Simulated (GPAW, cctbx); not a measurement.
# Bonding in Ge as X-rays see it

Question: what cutoff and k-mesh do the bonding changes in the structure factors of Ge need?

The cell is fixed at the measured lattice constants. All numbers below are calculated.

Structure: Fd-3m (no. 227, origin choice 1), a = 5.6579 Å, b = 5.6579 Å, c = 5.6579 Å, α = 90.00°, β = 90.00°, γ = 90.00°.

```csv
atom,mult.,x,y,z
Ge1,8,1/2,0,0
```

**1. Density and charge transfer**

X-rays see the whole electron density, so the PAW density is rebuilt with its core regions. Subtracting spherical free atoms from the same code cancels the cores and leaves the deformation density Δρ, the part due to bonding.

Settings: PBE, 900 eV, 11×11×11 k-points, Fermi–Dirac width 0.01 eV; primitive cell of 2 atoms.

```console
$ OMP_NUM_THREADS=1 mpirun -n 4 gpaw python run.py > gpaw.log
```

```text
|iter:   1|       0s |   -9.042653 | -0.41 |       |
|iter:   2|       1s |   -9.040036 | -2.66 | -0.91 |
|iter:   3|       2s |   -9.008610 | -2.56 | -0.93 |
...
|iter:   6|       5s |   -9.008902c| -6.40 | -3.13 |
|iter:   7|       6s |   -9.008902c| -7.50c| -3.73 |
|iter:   8|       7s |   -9.008902c| -7.89c| -4.84c|
```

```text
grid (56, 56, 56)  electrons 64.000  moved by bonding 0.486 e
deformation density beyond 0.5 A of the nuclei: max 0.144, min -0.049 e/A^3
atom        x       y       z   Voronoi charge  moment
Ge1    0.5000  0.5000  0.5000      0.000       0.00
Ge2    0.7500  0.7500  0.7500      0.000       0.00
mean inner potential of superposed free atoms 15.547 V
total magnetic moment 0.000 muB
```

Deformation density in a plane through the shortest contact of the Ge atom at the origin, in 0.01 e/Å³ (clipped at ±99); x from -1.6 to 4.0 Å, y from 2.4 down to -2.4 Å:

```text
  4   .   .   .  -5  -3  -2  -2  -2  -2  -2  -2  -1  -2  -2  -2
  3  -5   .  -3  -3  -2  -2  -2  -2  -2  -2  -1  -1  -2  -2  -2
  1  -2  -1   4   6   2   0  -1  -2  -2  -2  -1  -1  -1  -1  -2
  0   2   9  14  11   4   0   0  -1  -2  -3  -1   0   0  -1  -1
 -1   2   6   8   4   0   0   3   2  -2  -4  -3  -1   0  -1  -1
 -2  -1  -1  -4   .  -4  -1   9   9  -1  -3   .  -5  -3  -2  -2
 -2  -3  -4  -3   .   .  -1  12  12  -1   .   .  -3  -4  -3  -2
 -2  -2  -3  -5   .  -3  -1   9   9  -1  -4   .  -4  -1  -1  -2
 -1  -1   0  -1  -3  -4  -2   2   3   0   0   4   8   6   2  -1
 -1  -1   0   0  -1  -3  -2  -1   0   0   4  11  14   9   2   0
 -2  -1  -1  -1  -1  -2  -2  -2  -1   0   2   6   4  -1  -2   1
 -2  -2  -2  -1  -1  -2  -2  -2  -2  -2  -2  -3  -3   .  -5   3
 -2  -2  -2  -1  -2  -2  -2  -2  -2  -2  -3  -5   .   .   .   4
```

Atoms in or within 0.15 Å of the plane: Ge (3.3, -2.3), Ge (0.0, 0.0), Ge (2.5, 0.0), Ge (-0.8, 2.3) Å. Dots mark points within about 0.45 Å of a nucleus; large values next to them are atomic features.

Along the shortest contact from the Ge atom at the map's origin, Ge–Ge at 2.45 Å, Δρ is +0.14 e/Å³ at the midpoint: a bond charge, the mark of covalency. Point values carry grid noise of about 0.01 e/Å³. The run needed 8 iterations, 16 s on 4 cores of Arm Neoverse N1 (shared host), peak memory 0.72 GiB.

**2. From the density to structure factors**

The Fourier components of Δρ, added to those of the free atoms, give the static X-ray structure factors; the Mott–Bethe relation turns them into the Fourier components V of the potential that fast electrons feel.

```text
static structure factors of the conventional cell: F in electrons, V (Mott-Bethe) in volts
   h  k  l      d  |F| table  |F| free   |F| DFT   change   |V| free  |V| DFT  change %
   1  1  1  3.2666   154.815   154.967   155.706    0.739     7.035    6.836     -2.8
   0  2  2  2.0004   190.442   190.021   189.564   -0.457     6.681    6.728      0.7
   1  3  1  1.7059   126.574   126.131   125.524   -0.607     4.042    4.087      1.1
   2  2  2  1.6333     0.000     0.000     0.997    0.997     0.000    0.067        -
   0  4  0  1.4145   163.613   163.018   162.759   -0.259     4.708    4.721      0.3
   1  3  3  1.2980   110.185   109.820   110.093    0.273     3.036    3.024     -0.4
   2  4  2  1.1549   144.567   144.150   144.353    0.204     3.775    3.769     -0.2
   3  3  3  1.0889    98.029    97.757    97.884    0.128     2.498    2.494     -0.2
   1  5  1  1.0889    98.029    97.757    97.854    0.097     2.498    2.495     -0.1
   0  4  4  1.0002   129.829   129.472   129.679    0.207     3.203    3.198     -0.2
   1  5  3  0.9564    88.454    88.208    88.346    0.137     2.148    2.145     -0.1
   2  4  4  0.9430     0.000     0.000     0.041    0.041     0.000    0.001        -
```

The largest X-ray change among the ordinary reflections is +0.74 e on 111, 0.5 % of |F|. For electrons V goes as (Z − F)/g², so a change of F counts against Z − F, which is small at low angle and wherever the atoms' terms cancel: |V| of 111 moves by -2.8 % (7.04 to 6.84 V) against +0.5 % in |F|. 222 vanishes for spherical atoms and reaches 1.00 e through aspherical density alone. The last three rows change by 0.21 e or less, against 0.74 e at the top: the effect is concentrated at low angle. The tabulated Hartree–Fock atoms differ from the free DFT atoms by up to 0.59 e, so the choice of reference atom matters too.

**3. How cheap can the run be?**

Cheaper settings are set against the first, tightest run to find what the result needs. Some rows differ from it in more than one setting, so each label gives them all, and single effects show between rows that share the rest.

```csv
run,ΔF 222 (e),ΔF 111 (e),ΔF 131 (e),moved (e),time
900 eV 11×11×11,+0.997,+0.739,-0.607,0.486,16 s
200 eV 8×8×8,+0.996,+0.743,-0.607,0.481,5 s
300 eV 8×8×8,+1.002,+0.745,-0.610,0.488,5.4 s
400 eV 8×8×8,+1.002,+0.746,-0.610,0.490,6.3 s
550 eV 8×8×8,+1.002,+0.745,-0.610,0.488,8.1 s
700 eV 2×2×2,+1.363,+1.242,-0.854,0.707,5.9 s
700 eV 3×3×3,+1.133,+0.937,-0.703,0.574,6.1 s
700 eV 5×5×5,+1.028,+0.779,-0.628,0.506,6.8 s
700 eV 8×8×8,+1.001,+0.745,-0.609,0.489,8.3 s
```

Within 0.02 e of the base on all three: 200 eV 8×8×8, 300 eV 8×8×8, 400 eV 8×8×8, 550 eV 8×8×8 and 700 eV 8×8×8. The largest error, 0.503 e, comes with 700 eV 2×2×2. The moved charge is off by up to 45 % among these runs. Times are from shared hosts.

**4. Answer**

Bonding moves 0.49 e in the primitive cell of Ge and changes the ordinary structure factors of the conventional cell in the table above by at most 0.74 e (111, 0.5 %), and among reflections above 2 % of the strongest by up to 0.5 % (131); it gives 222, zero for spherical atoms, 1.00 e. The shortest bond, Ge–Ge, has Δρ = +0.14 e/Å³ at its midpoint, a covalent bond charge. Within 0.02 e of the base on all three: 200 eV 8×8×8, 300 eV 8×8×8, 400 eV 8×8×8, 550 eV 8×8×8 and 700 eV 8×8×8. The largest error, 0.503 e, comes with 700 eV 2×2×2. The moved charge is off by up to 45 % among these runs. Limits: static density, frozen cores, no spin–orbit coupling.

[Outputs are excerpts: Python notices, other lines and further rows are left out; steps that failed or that the build refused (PBEsol, TPSS) are not shown.]

[Logs are printed without paths, hosts, clocks, repeated set-up lines and the standing remarks that a program may print on its own settings, such as how far it seeks lower states.]
